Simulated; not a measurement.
# 2H-TiBr2 monolayer in a perpendicular field, part 2 of 4

What dipole does a perpendicular field induce in the 2H-TiBr2 monolayer, and does the gap follow? A positive field points along +c.

Plane-wave DFT, PBE-D4, built-in PAW (set soft_1); PAW set soft_1 (the session's first sound run).

So far. Step 2 (Relaxing the slab): The lattice constant a goes from 3.614 to 3.435 Å.

## 3. Atoms held, field 0

A sawtooth potential applies the field, turning back in the middle of the vacuum. With the dipole correction the typed value is the field outside the slab. The induced dipole is small, so the SCF threshold is tight.

The cell differs from the one that the last finished run ended in (c 38.152 → 21.378 Å).

Contents of input.yaml:

```yaml
crystal:
  lattice:
    - [3.4346217874, 0.0, 0.0]
    - [-1.7173108937, 2.9744697203, 0.0]
    - [0.0, 0.0, 21.3784733661]
  atoms:
    - { symbol: Br, position: [0.3333333333, 0.6666666667, 0.420984223] }
    - { symbol: Ti, position: [0.0, 0.0, 0.5] }
    - { symbol: Br, position: [0.3333333333, 0.6666666667, 0.579015777] }
kpoints:
  mp_grid: { grid: [18, 18, 1] }
  band_path:
    path: [[0, 0, 0], [0.5, 0, 0], [0.33333333, 0.33333333, 0], [0, 0, 0]]
    npoints: 16
hamiltonian:
  xc: pbe
  dispersion: d4
  pseudopotentials: { kind: paw, paw: { folder: soft_1 } }
scf:
  occupations: { method: fermi_dirac, width: 0.02585 }
  convergence: { dr2_threshold: 1.0e-10 }
efield:
  axis: 3
  dipole_correction: true
  ramp_position: 0.97
  ramp_width: 0.06
  amplitude: 0
output:
  dos: { projected: true, e_range: [-6, 5] }
  bader: true
  write_potential: true
  write_density: true
  volumetric_format: npy
  elf: true
```

Launch:

```sh
dft run input.yaml --threads 4 --pin off --max-ram 6144MiB --backend cpu --events-out ev --progress --plain --runs-dir out
```

Numbers of over 12 decimals in the logs are rounded to 6 here.

The program printed:

```text
[...]
Crystal: 3 atoms, lattice volume = 218.406 Å³
Basis set: ecut = 420 eV, 4247 PW (Γ)
Bands: 17, of which v1, the nominal top of the filled ones, is band 13 counted from 1 (12 counted from 0)
Symmetry: 6 space group operations
k-points: 37 of 324 (time reversal used)
[...]
SCF iter   1: F=—  HF=-8070.472095 eV  |F-HF|=—  |Δ(HF+E_count)|=         —  Δρ=1.49e-2  dr2=1.84e0  ethr=3.10e-3  p=0.000 e·Å  D=3.38e-14 V/Å  ΔV_dip=-0.00 eV  dr2_dipole=1.63e-8  V_vac-E_F(+/−)=5.29/5.29 eV  ⟨swp⟩=9.6  Hψ=4187  notcnv=0
efield: sawtooth ramp at fractional position 0.9700 (set: `efield.ramp_position`, or a place that a band, a saddle search or an elastic batch's reference lends), width 0.0600; the density the first Hamiltonian is built on has a dipole p = 0.000 e·Å; the dipole correction subtracts the counter field D = 3.38e-14 V/Å, which shifts the + side's vacuum level by -0.00 eV against the − side's; the planar-averaged density in the ramp window peaks in size at 8.1e-7 e/Å³
[...]
SCF iter   2: F=—  HF=-8070.750312 eV  |F-HF|=—  |Δ(HF+E_count)|=   2.78e-1  Δρ=2.34e-2  dr2=3.68e0  ethr=3.10e-3  p=-0.000 e·Å  D=-8.23e-5 V/Å  ΔV_dip=0.00 eV  dr2_dipole=1.59e-7  V_vac-E_F(+/−)=1.63/1.63 eV  ⟨swp⟩=3.0  Hψ=1470  notcnv=0
[...]
SCF iter  12: F=-8070.088960 eV  HF=-8070.088960 eV  |F-HF|=3.64e-12  |Δ(HF+E_count)|=  3.46e-11  Δρ=3.07e-8  dr2=5.61e-12  ethr=1.00e-12  p=0.000 e·Å  D=1.55e-8 V/Å  ΔV_dip=-0.00 eV  dr2_dipole=2.28e-14  V_vac-E_F(+/−)=3.48/3.48 eV  ⟨swp⟩=3.1  Hψ=1706  notcnv=0
SCF 1 converged in 12 iterations: F = -8070.088960 eV  dr2 = 5.61e-12
[...]
NSCF: frozen V_eff on 49 k-points
efield: sawtooth ramp at fractional position 0.9700 (kept from the solve that this one continues, or follows in the run), width 0.0600; the density the first Hamiltonian is built on has a dipole p = 0.000 e·Å; the dipole correction subtracts the counter field D = 1.55e-8 V/Å, which shifts the + side's vacuum level by -0.00 eV against the − side's; the planar-averaged density in the ramp window peaks in size at 9.7e-7 e/Å³
WARN: The output density's exchange-correlation potential varies sharply where the density is thin. Do not read a vacuum level from v_tot or v_xc, or from such a field of the output density. On a cell that repeats whose density bears no net charge and no dipole along the vacuum's axis use v_es (v_loc + v_h of the components); under efield.dipole_correction with no amplitude use v_es + v_field, which holds any externa [...]
SCF converged after 12 iterations
Free energy (F): -8070.088960 eV
[...]
Internal energy: -8070.088960 eV  (E = F + TS)
E sigma→0 (E₀):  -8070.088960 eV
Fermi energy:    0.440245 eV
Dipole field:    D = 0.000000 V/Å  (p = 0.000000 e·Å, saw-weighted, corrected)
Work function:   Φ+ = 3.4814 eV   Φ− = 3.4814 eV
Levels:          The Fermi level and band energies are counted from a zero that moves with the ramp; work functions are not
[...]
--- Band table (eV; the first three rows and the last of 37) ---
  k-point 0: bands = [... 9 lower, -3.3125, -2.8959, -2.8959, -0.2089, 1.0750, 1.0750, 1.2163, 1.2163]
  k-point 1: bands = [... 9 lower, -3.3192, -3.0199, -2.9447, -0.2133, 1.0339, 1.0737, 1.1932, 1.2570]
  k-point 2: bands = [... 9 lower, -3.3543, -3.3396, -3.0787, -0.2398, 0.9575, 1.0761, 1.1654, 1.3659]
  k-point 36: bands = [... 9 lower, -5.4010, -5.2706, -3.9829, 0.0664, 1.0955, 1.6015, 1.8713, 2.2781]
--- Bader charges: 3 sites ---
  site symbol  charge [e]  shift [e]
     0     Br     -0.6341     0.0022
     1     Ti      1.2682     0.0044
     2     Br     -0.6341     0.0022
  estimated error of the sums over rays = 4.3e-4 e
```

It took 17 s on 4 threads of Arm Neoverse N1, shared host; peak memory 0.52 GiB; 65 s of CPU time.

In the SCF lines HF is the Harris–Foulkes energy and dr2 the Hartree energy of the density residual, in eV; the loop may stop once dr2 is under the threshold and the program's other checks hold. Hψ counts applications of the Hamiltonian.

This step gave:

| Quantity | Value |
| --- | --- |
| dipole along the normal | 2.54e-7 e·Å |
| gap along the path | 0.7996 eV |
| smallest direct gap along the path | 1.029 eV |
| ionisation energy, upper face | 3.855 eV |
| electron affinity, upper face | 3.056 eV |
| gap, the smaller of path and mesh | 0.7996 eV |

Running mean over a fixed 2.5 Å (it still follows the layers) of the planar mean; the ramp of the sawtooth is left out. The electron's electrostatic potential energy less the Fermi level by z:

z (Å), electron's electrostatic potential energy less the Fermi level (eV) and a bar from the least value:
```
     2.97       3.48 ##############################
     3.41       3.48 ##############################
     3.86       3.48 ##############################
     4.16       3.48 ##############################
     4.60       3.48 ##############################
     5.05       3.48 ##############################
     5.49       3.48 ##############################
     5.94       3.46 ##############################
     6.24       3.43 ##############################
     6.68       3.25 #############################
     7.13       2.52 ############################
     7.57       0.46 #######################
     8.02      -2.23 ################
     8.46      -4.26 ###########
     8.76      -5.26 #########
     9.20      -7.19 ####
     9.65      -8.94 
    10.10      -8.98 
    10.54      -7.89 ###
    10.84      -7.89 ###
    11.28      -8.98 
    11.73      -8.94 
    12.17      -7.19 ####
    12.62      -5.26 #########
    12.92      -4.26 ###########
    13.36      -2.23 ################
    13.81       0.46 #######################
    14.25       2.52 ############################
    14.70       3.25 #############################
    15.14       3.43 ##############################
    15.44       3.46 ##############################
    15.89       3.48 ##############################
    16.33       3.48 ##############################
    16.78       3.48 ##############################
    17.22       3.48 ##############################
    17.52       3.48 ##############################
    17.96       3.48 ##############################
    18.41       3.48 ##############################
```

The density of states has structure finer than the step of the table below, so its rows give means over 0.25 eV, whole bins alone (the curve runs from -6 to 0.45 eV). Peaks (eV: height): -5.970: 9.71, -5.920: 8.88, -4.760: 9.99, -4.510: 6.49, -4.430: 11.9, -0.900: 5.38.

Density of states against energy, zero at the Fermi level of the run, which the smearing sets inside the gap; means over each step:

| energy (eV) | density of states (states/eV a cell) |
| --- | --- |
| -5.75 | 1.33 |
| -5.50 | 1.73 |
| -5.25 | 1.89 |
| -5.00 | 2.40 |
| -4.75 | 4.05 |
| -4.50 | 6.56 |
| -4.25 | 4.28 |
| -4.00 | 3.56 |
| -3.75 | 1.97 |
| -3.50 | 0.726 |
| -3.25 | 0.0617 |
| -3.00 | 0 |
| -2.75 | 0 |
| -2.50 | 0 |
| -2.25 | 0 |
| -2.00 | 0 |
| -1.75 | 0 |
| -1.50 | 0 |
| -1.25 | 1.08 |
| -1.00 | 3.33 |
| -0.75 | 2.94 |
| -0.50 | 0.654 |
| -0.25 | 0.00351 |
| 0.00 | 0 |

Projected DOS per atom over height of the atomic layer and energy from the Fermi level. Layers: Br Ti Br from below.

Ten even steps from '_' (0.00 states/eV) to '@' (3.12 states/eV), each cell a mean:
```
__..__
______
______
__--__
__@@__
__++__
______
______
______
______
______
______
______
______
--..--
++..++
@@::@@
++..++
--..--
::__::
::__::
==..==
```
Columns: height of the atomic layer (Å) from 9 to 12.4; rows upwards: energy from the Fermi level (eV) from -5.96 to 0.43.

The electronic bands at the labelled points (eV, zero at the Fermi level of the run, which the smearing sets inside the gap):

| point | band 10 | band 11 | band 12 | band 13 | band 14 | band 15 | band 16 | band 17 |
| --- | --- | --- | --- | --- | --- | --- | --- | --- |
| Γ | -3.75 | -3.34 | -3.34 | -0.65 | 0.63 | 0.63 | 0.78 | 0.78 |
| halfway | -4.49 | -4.02 | -3.89 | -0.95 | 0.58 | 0.74 | 0.90 | 1.29 |
| M | -4.55 | -4.43 | -4.06 | -1.26 | 1.11 | 1.15 | 1.42 | 1.59 |
| halfway | -5.11 | -5.03 | -4.42 | -0.81 | 0.90 | 1.30 | 1.32 | 1.65 |
| K | -5.84 | -5.71 | -4.42 | -0.37 | 0.66 | 1.16 | 1.43 | 1.84 |
| halfway | -4.73 | -4.28 | -4.18 | -0.90 | 0.46 | 0.90 | 0.95 | 1.48 |
| Γ | -3.75 | -3.34 | -3.34 | -0.65 | 0.63 | 0.63 | 0.78 | 0.78 |

Valence density in the ca plane at fractional y = 0.667, with atoms of Br within 0.2 Å of it. It is the smooth field of the valence electrons, not physical close to the nuclei.

Ten even steps from '0' (0.0 e/Å³) to '9' (1.1 e/Å³), each cell a mean:
```
00000000000000000011111232111110000000000000
00000000000000000001111232111110000000000000
00000000000000000112222222122221000000000000
00000000000000000247763211247763100000000000
00000000000000001499996212489897200000000000
00000000000000002692087312494079310000000000
00000000000000001596496312497488310000000000
00000000000000001379984211369985200000000000
00000000000000000124432222234432100000000000
```
Columns run along c (16.0 Å, from fractional 0.09 to 0.83 of the cell), rows up along a (3.4 Å). Atoms in or near the plane, at fractional coordinates: Br at (0.42, 0.33), Br at (0.58, 0.33).

ELF in the ca plane at fractional y = 0.667, with atoms of Br within 0.2 Å of it. It is the smooth field of the valence electrons, not physical close to the nuclei.

Values, 5 rows by 16 columns, each cell a mean:
```
0.00 0.00 0.00 0.00 0.00 0.02 0.12 0.22 0.12 0.12 0.22 0.12 0.02 0.00 0.00 0.00
0.00 0.00 0.00 0.00 0.01 0.12 0.49 0.62 0.21 0.21 0.62 0.49 0.12 0.01 0.00 0.00
0.00 0.00 0.00 0.00 0.03 0.43 0.84 0.59 0.48 0.48 0.59 0.84 0.43 0.03 0.00 0.00
0.00 0.00 0.00 0.00 0.04 0.48 0.81 0.34 0.51 0.51 0.34 0.81 0.48 0.04 0.00 0.00
0.00 0.00 0.00 0.00 0.01 0.25 0.74 0.80 0.33 0.33 0.80 0.74 0.25 0.01 0.00 0.00
```
Columns run along c (16.0 Å, from fractional 0.09 to 0.83 of the cell), rows up along a (3.4 Å). Atoms in or near the plane, at fractional coordinates: Br at (0.42, 0.33), Br at (0.58, 0.33).

Electrostatic potential energy in the ca plane at fractional y = 0.667, with atoms of Br within 0.2 Å of it. With pseudopotentials it is smooth inside the atoms' cores, unlike the true potential.

Ten even steps from '0' (-55 eV) to '9' (4 eV), each cell a mean:
```
99999999999999999999998878899999999999999999
99999999999999999999998877899999999999999999
99999999999999999999999888899999999999999999
99999999999999999986678999886678999999999999
99999999999999999840027999851016999999999999
99999999999999999710006899820004899999999999
99999999999999999720016999830005899999999999
99999999999999999863258999873247999999999999
99999999999999999998888888888889999999999999
```
Columns run along c (16.0 Å, from fractional 0.09 to 0.83 of the cell; values clipped at the 3rd and 97th percentile), rows up along a (3.4 Å). Atoms in or near the plane, at fractional coordinates: Br at (0.42, 0.33), Br at (0.58, 0.33).

The gap is 0.80 eV, with the valence edge 3.86 eV and the conduction edge 3.06 eV under the upper vacuum level.

## 4. Atoms held, field 0.03 V/Å

input.yaml, as its differences from that of step 3:

```diff
@@ -26,6 +26,4 @@
   ramp_width: 0.06
-  amplitude: 0
+  amplitude: 0.03
 output:
-  dos: { projected: true, e_range: [-6, 5] }
-  bader: true
   write_potential: true
@@ -33,2 +31 @@
   volumetric_format: npy
-  elf: true
```

The program printed:

```text
[...]
Crystal: 3 atoms, lattice volume = 218.406 Å³
Basis set: ecut = 420 eV, 4247 PW (Γ)
Bands: 17, of which v1, the nominal top of the filled ones, is band 13 counted from 1 (12 counted from 0)
Symmetry: 6 space group operations
k-points: 37 of 324 (time reversal used)
[...]
--- Band table (eV; the first three rows and the last of 37) ---
  k-point 0: bands = [... 9 lower, -3.3126, -2.8959, -2.8959, -0.2090, 1.0749, 1.0749, 1.2162, 1.2162]
  k-point 1: bands = [... 9 lower, -3.3193, -3.0199, -2.9447, -0.2133, 1.0338, 1.0737, 1.1931, 1.2570]
  k-point 2: bands = [... 9 lower, -3.3544, -3.3398, -3.0786, -0.2399, 0.9574, 1.0761, 1.1654, 1.3658]
  k-point 36: bands = [... 9 lower, -5.4011, -5.2706, -3.9829, 0.0664, 1.0955, 1.6014, 1.8712, 2.2781]
[key lines of the parts left out:]
SCF converged after 12 iterations
Free energy (F): -8070.089092 eV
Fermi energy:    0.440186 eV
Dipole field:    D = 0.007290 V/Å  (p = 0.008800 e·Å, saw-weighted, corrected)
```

It took 9.8 s on 4 threads; peak memory 0.49 GiB.

The dipole is 0.00880 e·Å, and the gap 0.800 eV.

## 5. Atoms held, field -0.03 V/Å

input.yaml, as its differences from that of step 4:

```diff
@@ -26,3 +26,3 @@
   ramp_width: 0.06
-  amplitude: 0.03
+  amplitude: -0.03
 output:
```

The program printed:

```text
[...]
Crystal: 3 atoms, lattice volume = 218.406 Å³
Basis set: ecut = 420 eV, 4247 PW (Γ)
Bands: 17, of which v1, the nominal top of the filled ones, is band 13 counted from 1 (12 counted from 0)
Symmetry: 6 space group operations
k-points: 37 of 324 (time reversal used)
[...]
--- Band table (eV; the first three rows and the last of 37) ---
  k-point 0: bands = [... 9 lower, -3.3126, -2.8959, -2.8959, -0.2090, 1.0749, 1.0749, 1.2162, 1.2162]
  k-point 1: bands = [... 9 lower, -3.3193, -3.0199, -2.9447, -0.2133, 1.0338, 1.0737, 1.1931, 1.2570]
  k-point 2: bands = [... 9 lower, -3.3544, -3.3398, -3.0786, -0.2399, 0.9574, 1.0761, 1.1654, 1.3658]
  k-point 36: bands = [... 9 lower, -5.4011, -5.2706, -3.9829, 0.0664, 1.0955, 1.6014, 1.8712, 2.2781]
[key lines of the parts left out:]
SCF converged after 12 iterations
Free energy (F): -8070.089092 eV
Fermi energy:    0.440186 eV
Dipole field:    D = -0.007290 V/Å  (p = -0.008800 e·Å, saw-weighted, corrected)
```

The job ended after 9.9 s (4 threads; peak memory 0.49 GiB).

The dipole is -0.00880 e·Å, and the gap 0.800 eV.

## 6. Atoms held, field 0.15 V/Å

input.yaml, as its differences from that of step 5:

```diff
@@ -24,5 +24,5 @@
   dipole_correction: true
-  ramp_position: 0.97
-  ramp_width: 0.06
-  amplitude: -0.03
+  ramp_position: 0.9485
+  ramp_width: 0.1029
+  amplitude: 0.15
 output:
```

The program printed:

```text
[...]
Crystal: 3 atoms, lattice volume = 218.406 Å³
Basis set: ecut = 420 eV, 4247 PW (Γ)
Bands: 17, of which v1, the nominal top of the filled ones, is band 13 counted from 1 (12 counted from 0)
Symmetry: 6 space group operations
k-points: 37 of 324 (time reversal used)
[...]
--- Band table (eV; the first three rows and the last of 37) ---
  k-point 0: bands = [... 9 lower, -3.3147, -2.8958, -2.8958, -0.2102, 1.0739, 1.0739, 1.2154, 1.2154]
  k-point 1: bands = [... 9 lower, -3.3216, -3.0198, -2.9445, -0.2145, 1.0325, 1.0726, 1.1922, 1.2561]
  k-point 2: bands = [... 9 lower, -3.3545, -3.3426, -3.0778, -0.2409, 0.9558, 1.0751, 1.1645, 1.3649]
  k-point 36: bands = [... 9 lower, -5.4027, -5.2707, -3.9832, 0.0654, 1.0945, 1.6003, 1.8701, 2.2771]
[key lines of the parts left out:]
SCF converged after 11 iterations
Free energy (F): -8070.092261 eV
Fermi energy:    0.438881 eV
Dipole field:    D = 0.036464 V/Å  (p = 0.044012 e·Å, saw-weighted, corrected)
```

The job ended after 10 s (4 threads; peak memory 0.49 GiB; 39 s of CPU time).

The dipole is 0.0440 e·Å, and the gap 0.799 eV.

## 7. Atoms held, field 0.25 V/Å

input.yaml, as its differences from that of step 6:

```diff
@@ -26,3 +26,3 @@
   ramp_width: 0.1029
-  amplitude: 0.15
+  amplitude: 0.25
 output:
```

The program printed:

```text
[...]
Crystal: 3 atoms, lattice volume = 218.406 Å³
Basis set: ecut = 420 eV, 4247 PW (Γ)
Bands: 17, of which v1, the nominal top of the filled ones, is band 13 counted from 1 (12 counted from 0)
Symmetry: 6 space group operations
k-points: 37 of 324 (time reversal used)
[...]
--- Band table (eV; the first three rows and the last of 37) ---
  k-point 0: bands = [... 9 lower, -3.3187, -2.8958, -2.8958, -0.2125, 1.0717, 1.0717, 1.2137, 1.2137]
  k-point 1: bands = [... 9 lower, -3.3258, -3.0200, -2.9442, -0.2168, 1.0299, 1.0705, 1.1905, 1.2543]
  k-point 2: bands = [... 9 lower, -3.3548, -3.3478, -3.0766, -0.2431, 0.9524, 1.0730, 1.1626, 1.3631]
  k-point 36: bands = [... 9 lower, -5.4059, -5.2709, -3.9839, 0.0634, 1.0925, 1.5982, 1.8680, 2.2752]
[key lines of the parts left out:]
SCF converged after 12 iterations
Free energy (F): -8070.098130 eV
Fermi energy:    0.436276 eV
Dipole field:    D = 0.060800 V/Å  (p = 0.073385 e·Å, saw-weighted, corrected)
```

Wall time 10 s (4 threads); peak memory 0.49 GiB; 39 s of CPU time.

The dipole is 0.0734 e·Å, and the gap 0.798 eV.

## 8. Single point, field -0.25 V/Å

input.yaml, as its differences from that of step 7:

```diff
@@ -26,4 +26,6 @@
   ramp_width: 0.1029
-  amplitude: 0.25
+  amplitude: -0.25
 output:
+  dos: { projected: true, e_range: [-6, 5] }
+  bader: true
   write_potential: true
@@ -31 +33,2 @@
   volumetric_format: npy
+  elf: true
```

The program printed:

```text
[...]
Crystal: 3 atoms, lattice volume = 218.406 Å³
Basis set: ecut = 420 eV, 4247 PW (Γ)
Bands: 17, of which v1, the nominal top of the filled ones, is band 13 counted from 1 (12 counted from 0)
Symmetry: 6 space group operations
k-points: 37 of 324 (time reversal used)
[...]
k-point 2: bands = [... 9 lower, -3.3552, -3.3482, -3.0770, -0.2435, 0.9520, 1.0726, 1.1622, 1.3627]
  k-point 36: bands = [... 9 lower, -5.4063, -5.2713, -3.9843, 0.0630, 1.0921, 1.5978, 1.8676, 2.2748]
--- Bader charges: 3 sites ---
  site symbol  charge [e]  shift [e]
     0     Br     -0.6239     0.0022
     1     Ti      1.2681     0.0044
     2     Br     -0.6441     0.0022
  estimated error of the sums over rays = 5.1e-4 e
[key lines of the parts left out:]
SCF converged after 12 iterations
Free energy (F): -8070.098130 eV
Fermi energy:    0.435874 eV
Dipole field:    D = -0.060800 V/Å  (p = -0.073384 e·Å, saw-weighted, corrected)
```

It took 17 s on 4 threads; peak memory 0.5 GiB.

The dipole is -0.0734 e·Å, and the gap 0.798 eV.

[end of part 2 of 4]

[Logs are printed without paths, hosts, clocks, repeated set-up lines and the standing remarks that a program may print on its own settings, such as how far it seeks lower states.]

[Hosts, paths, dates, database ids (printed as entryN), source tags and the programs' standing remarks are cut or masked in the printed files.]

[Maps of the electrostatic potential energy from the program leave out the sawtooth potential of an applied field or a dipole correction, so their vacuum need not be flat; planar profiles and work functions include it.]

[The density of states shown here was stored with 400 of the rows of the run's finer table, so its peaks can read low, often by over a quarter, or be missed, and its means over a window can be off by a tenth or more.]
